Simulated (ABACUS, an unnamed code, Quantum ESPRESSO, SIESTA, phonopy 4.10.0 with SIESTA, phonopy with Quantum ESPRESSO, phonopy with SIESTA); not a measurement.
# BaV3 (Pm-3m): modes at Γ in several programs, part 2 of 2

Aim: the zone-centre modes of BaV3 (Pm-3m) from the forces on displaced atoms, in more than one program.

Quantum ESPRESSO 7.5; DFT LDA, scalar-relativistic, plane waves, PseudoDojo norm-conserving pseudopotentials (first level; the others are named where they enter).

So far. Step 5 (From forces to phonons, Quantum ESPRESSO LDA): The lowest optical mode at Γ is imaginary, 186i cm⁻¹. Step 6 (Forces on displaced atoms, SIESTA LDA SZP): The largest force components lie between 0.100 and 0.24 eV/Å.

The structure was built from a prototype and need not be the compound's stable phase.

### Step 7. From forces to phonons, SIESTA LDA SZP

Level of this step: DFT LDA, numerical atomic orbitals (SZP), PseudoDojo norm-conserving pseudopotentials converted to PSML (phonopy 4.10.0 with SIESTA).

Input file phonons.py:

```python
import numpy as np
import phonopy

ph = phonopy.load('phonopy_disp.yaml', produce_fc=False, is_nac=False)
f = np.load('forces.npy')
ph.forces = f - f.mean(axis=1, keepdims=True)
ph.produce_force_constants()
ph.symmetrize_force_constants()
ph.run_qpoints([[0, 0, 0]])
print('THz', np.round(ph.qpoints.frequencies[0], 3))
ph.set_irreps([0, 0, 0], degeneracy_tolerance=0.05)
ph.show_irreps()
```

The run is started by

```
$ python phonons.py
```

The program printed:

```text
THz [-5.342 -5.342 -5.342 -0.    -0.     0.     4.24   4.24   4.24   5.72
  5.72   5.72 ]

-------------------------------
  Irreducible representations
-------------------------------
q-point: [0. 0. 0.]
Point group: m-3m
Point group at q-point: m-3m

Original rotation matrices:

     1         2         3         4         5         6
 --------  --------  --------  --------  --------  --------
  1  0  0  -1  0  0   0 -1  0   0  1  0  -1  0  0   1  0  0
  0  1  0   0 -1  0   1  0  0  -1  0  0   0 -1  0   0  1  0
  0  0  1   0  0 -1   0  0  1   0  0 -1   0  0  1   0  0 -1

     7         8         9        10        11        12
 --------  --------  --------  --------  --------  --------
  0  1  0   0 -1  0   1  0  0  -1  0  0   0 -1  0   0  1  0
 -1  0  0   1  0  0   0 -1  0   0  1  0  -1  0  0   1  0  0
  0  0  1   0  0 -1   0  0 -1   0  0  1   0  0 -1   0  0  1

    13        14        15        16        17        18
 --------  --------  --------  --------  --------  --------
 -1  0  0   1  0  0   0  1  0   0 -1  0   0  0  1   0  0 -1
  0  1  0   0 -1  0   1  0  0  -1  0  0   1  0  0  -1  0  0
  0  0 -1   0  0  1   0  0 -1   0  0  1   0  1  0   0 -1  0

    19        20        21        22        23        24
 --------  --------  --------  --------  --------  --------
  0  0  1   0  0 -1   0  0  1   0  0 -1   0  0  1   0  0 -1
  0 -1  0   0  1  0  -1  0  0   1  0  0   0  1  0   0 -1  0
  1  0  0  -1  0  0   0 -1  0   0  1  0  -1  0  0   1  0  0

    25        26        27        28        29        30
 --------  --------  --------  --------  --------  --------
  0  0 -1   0  0  1   0  0 -1   0  0  1   0  0 -1   0  0  1
  1  0  0  -1  0  0   0 -1  0   0  1  0  -1  0  0   1  0  0
  0 -1  0   0  1  0  -1  0  0   1  0  0   0  1  0   0 -1  0

    31        32        33        34        35        36
 --------  --------  --------  --------  --------  --------
  0  0 -1   0  0  1   0  1  0   0 -1  0   1  0  0  -1  0  0
[...]
37        38        39        40        41        42
 --------  --------  --------  --------  --------  --------
[...]
43        44        45        46        47        48
 --------  --------  --------  --------  --------  --------
[...]
Transformation matrix:

 1.000  0.000  0.000
 0.000  1.000  0.000
 0.000  0.000  1.000

Rotation matrices after transformation matrix:

     E         i        C4        S4       C4^2       sgh
 --------  --------  --------  --------  --------  --------
[...]
C4        S4       C4^2       sgh       C2        sgd
 --------  --------  --------  --------  --------  --------
[...]
C4^2       sgh       C2        sgd       C3        S6
 --------  --------  --------  --------  --------  --------
[...]
C2        sgd       C3        S6        C4        S4
 --------  --------  --------  --------  --------  --------
[...]
C3        S6        C2        sgd       C3        S6
 --------  --------  --------  --------  --------  --------
[...]
C4        S4        C3        S6        C4        S4
 --------  --------  --------  --------  --------  --------
[...]
0  1  0   0 -1  0   0  0  1   0  0 -1   0  0  1   0  0 -1
  1  0  0  -1  0  0   1  0  0  -1  0  0   0 -1  0   0  1  0

    C3        S6        C2        sgd       C3        S6
 --------  --------  --------  --------  --------  --------
  0 -1  0   0  1  0  -1  0  0   1  0  0   0 -1  0   0  1  0
  0  0  1   0  0 -1   0  0  1   0  0 -1   0  0 -1   0  0  1
 -1  0  0   1  0  0   0  1  0   0 -1  0   1  0  0  -1  0  0

    C2        sgd       C3        S6        C4        S4
 --------  --------  --------  --------  --------  --------
 -1  0  0   1  0  0   0  1  0   0 -1  0   1  0  0  -1  0  0
  0  0 -1   0  0  1   0  0 -1   0  0  1   0  0 -1   0  0  1
  0 -1  0   0  1  0  -1  0  0   1  0  0   0  1  0   0 -1  0

Character table:

  1 (  -5.342): T1u
    ( 3,   0.0) ( 3, 180.0) ( 1,   0.0) ( 1, 180.0) ( 1, 180.0) ( 1,   0.0)
    ( 1,   0.0) ( 1, 180.0) ( 1, 180.0) ( 1,   0.0) ( 1, 180.0) ( 1,   0.0)
    ( 1, 180.0) ( 1,   0.0) ( 1, 180.0) ( 1,   0.0) ( 0,   0.0) ( 0,   0.0)
    ( 1, 180.0) ( 1,   0.0) ( 0,   0.0) ( 0,   0.0) ( 1,   0.0) ( 1, 180.0)
    ( 0,   0.0) ( 0,   0.0) ( 1, 180.0) ( 1,   0.0) ( 0,   0.0) ( 0,   0.0)
    ( 1,   0.0) ( 1, 180.0) ( 0,   0.0) ( 0,   0.0) ( 1,   0.0) ( 1, 180.0)
    ( 0,   0.0) ( 0,   0.0) ( 1, 180.0) ( 1,   0.0) ( 0,   0.0) ( 0,   0.0)
    ( 1, 180.0) ( 1,   0.0) ( 0,   0.0) ( 0,   0.0) ( 1,   0.0) ( 1, 180.0)

  4 (  -0.000): T1u
    ( 3,   0.0) ( 3, 180.0) ( 1,   0.0) ( 1, 180.0) ( 1, 180.0) ( 1,   0.0)
    ( 1,   0.0) ( 1, 180.0) ( 1, 180.0) ( 1,   0.0) ( 1, 180.0) ( 1,   0.0)
    ( 1, 180.0) ( 1,   0.0) ( 1, 180.0) ( 1,   0.0) ( 0,   0.0) ( 0,   0.0)
    ( 1, 180.0) ( 1,   0.0) ( 0,   0.0) ( 0,   0.0) ( 1,   0.0) ( 1, 180.0)
    ( 0,   0.0) ( 0,   0.0) ( 1, 180.0) ( 1,   0.0) ( 0,   0.0) ( 0,   0.0)
    ( 1,   0.0) ( 1, 180.0) ( 0,   0.0) ( 0,   0.0) ( 1,   0.0) ( 1, 180.0)
    ( 0,   0.0) ( 0,   0.0) ( 1, 180.0) ( 1,   0.0) ( 0,   0.0) ( 0,   0.0)
    ( 1, 180.0) ( 1,   0.0) ( 0,   0.0) ( 0,   0.0) ( 1,   0.0) ( 1, 180.0)

  7 (   4.240): T2u
[...]
10 (   5.720): T1u
    ( 3,   0.0) ( 3, 180.0) ( 1,   0.0) ( 1, 180.0) ( 1, 180.0) ( 1,   0.0)
    ( 1,   0.0) ( 1, 180.0) ( 1, 180.0) ( 1,   0.0) ( 1, 180.0) ( 1,   0.0)
    ( 1, 180.0) ( 1,   0.0) ( 1, 180.0) ( 1,   0.0) ( 0,   0.0) ( 0,   0.0)
    ( 1, 180.0) ( 1,   0.0) ( 0,   0.0) ( 0,   0.0) ( 1,   0.0) ( 1, 180.0)
    ( 0,   0.0) ( 0,   0.0) ( 1, 180.0) ( 1,   0.0) ( 0,   0.0) ( 0,   0.0)
    ( 1,   0.0) ( 1, 180.0) ( 0,   0.0) ( 0,   0.0) ( 1,   0.0) ( 1, 180.0)
    ( 0,   0.0) ( 0,   0.0) ( 1, 180.0) ( 1,   0.0) ( 0,   0.0) ( 0,   0.0)
    ( 1, 180.0) ( 1,   0.0) ( 0,   0.0) ( 0,   0.0) ( 1,   0.0) ( 1, 180.0)
```

Numbers from this step:

| Item | Value |
| --- | --- |
| highest optical zone-centre mode (no LO-TO term) | 190.8 cm⁻¹ |
| lowest optical zone-centre mode | -178.2 cm⁻¹ |

No LO-TO term; unit eigenvectors of the mass-weighted matrix. The modes at Γ (shares of kinetic energy by element, %) (negative means imaginary):

```tsv
mode	frequency (cm⁻¹)	symmetry	Ba %	V %
1	-178.2	T1u	5	95
2	-178.2	T1u	5	95
3	-178.2	T1u	5	95
4	0.0	T1u	47	53
5	0.0	T1u	47	53
6	0.0	T1u	47	53
7	141.4	T2u	0	100
8	141.4	T2u	0	100
9	141.4	T2u	0	100
10	190.8	T1u	48	52
11	190.8	T1u	48	52
12	190.8	T1u	48	52
```

Displacements in mode 2 (-178.2 cm⁻¹), the largest set to 1:
```
Ba1  0.00 -0.04 -0.15
V2   0.00 -0.07 -0.29
V3   0.00  0.25 -0.29
V4   0.00 -0.07  1.00
```

Displacements in mode 12 (190.8 cm⁻¹), the largest set to 1:
```
Ba1  0.00  0.08  0.83
V2   0.00 -0.10 -1.00
V3   0.00 -0.02 -1.00
V4   0.00 -0.10 -0.25
```

The highest optical mode goes from 115 cm⁻¹ in the first level to 191 cm⁻¹ in the same cell.

### Step 8. Side by side: Quantum ESPRESSO LDA PseudoDojo 76 and SIESTA LDA SZP

Both runs label their modes, so like is set beside like.

Worked out from the results:

| Quantity | Value |
| --- | --- |
| root-mean-square difference | 107.3 cm⁻¹ |
| largest difference | 169.4 cm⁻¹ |

Optical modes, paired by symmetry label. Frequencies side by side, by row:

```tsv
q (reciprocal lattice)	mode	Quantum ESPRESSO LDA PseudoDojo 76 (cm⁻¹)	SIESTA LDA SZP (cm⁻¹)
0 0 0	1	-185.8	-178.2
0 0 0	2	-185.8	-178.2
0 0 0	3	-185.8	-178.2
0 0 0	4	-27.95	141.4
0 0 0	5	-27.95	141.4
0 0 0	6	-27.95	141.4
0 0 0	10	114.8	190.8
0 0 0	11	114.8	190.8
0 0 0	12	114.8	190.8
```

The largest difference on the solved modes is 169.4 cm⁻¹, 91 % of the first level's largest frequency in size, on a mode that goes from 28i to 141 cm⁻¹.

### Step 9. All levels side by side

Results are set side by side.

Optical modes at the zone centre, no LO-TO term. Levels:

```tsv
level	volume (Å³/atom)	highest (cm⁻¹)	median (cm⁻¹)	lowest optical (cm⁻¹)	imaginary modes
Quantum ESPRESSO LDA PseudoDojo 76	24.98	114.8	-27.9	-185.8	6
SIESTA LDA SZP	24.98	190.8	141.4	-178.2	3
```

The highest mode spans 114.8 to 190.8 cm⁻¹ over the rows.

### Step 10. Summary of results

* highest and lowest optical mode, Quantum ESPRESSO LDA PseudoDojo 76: 115 and -186 cm⁻¹
* highest and lowest optical mode, SIESTA LDA SZP: 191 and -178 cm⁻¹
* highest optical zone-centre mode (no LO-TO term) (first level): 114.8 cm⁻¹

**Reading.** With Quantum ESPRESSO LDA the optical modes of BaV3 at the zone centre run from 186i to 115 cm⁻¹, so the structure is a saddle point at this level. In the first level's cell, SIESTA LDA SZP misses Quantum ESPRESSO LDA PseudoDojo 76 by 58 % of its largest frequency in size (root mean square). Imaginary modes count as negative numbers here; near zero a small change of the force constants moves a frequency far, so these shares overstate differences in soft modes and another measure could rank the levels otherwise. No phonons were obtained from ABACUS LDA. Every level has imaginary modes at the zone centre, so this structure is a saddle point. These are harmonic frequencies in the cell as listed, which was not relaxed: anharmonic shifts and linewidths are left out, and soft modes can hang on that cell. Spin-orbit coupling is left out, which can matter for the heavy elements here. In a metal the frequencies hang on the k mesh and the smearing, most of all near Kohn anomalies. The runs are without spin polarisation, although the cell has an odd electron count or an open d or f shell, so a magnetic state was not tested. The unnamed code's run uses PAW files made for PBE under another functional. The structure is a hypothetical one, built on a prototype. The electrons are smeared by 0.1 eV in the forces, which acts like an electron temperature; in a metal or semimetal, modes can move by several per cent with it and with the k mesh.

Measured cost of this study's runs, whether or not they are used above (LDA, BaV3, 4 atoms), all on 4 threads of Intel Xeon Platinum 8488C (Sapphire Rapids), shared host:

| program | run | k-mesh | cutoff | basis | supercell | wall time |
| --- | --- | --- | --- | --- | --- | --- |
| unnamed code | SCF | 4×4×4 | 420 eV | – | – | 0.65 s |

[Host names and launcher messages were left out of these logs when they were recorded.]

[Logs are printed without paths, hosts, clocks, repeated set-up lines and the standing remarks that a program may print on its own settings, such as how far it seeks lower states.]

[Hosts, paths, dates, database ids (printed as entryN), source tags and the programs' standing remarks are cut or masked in the printed files.]
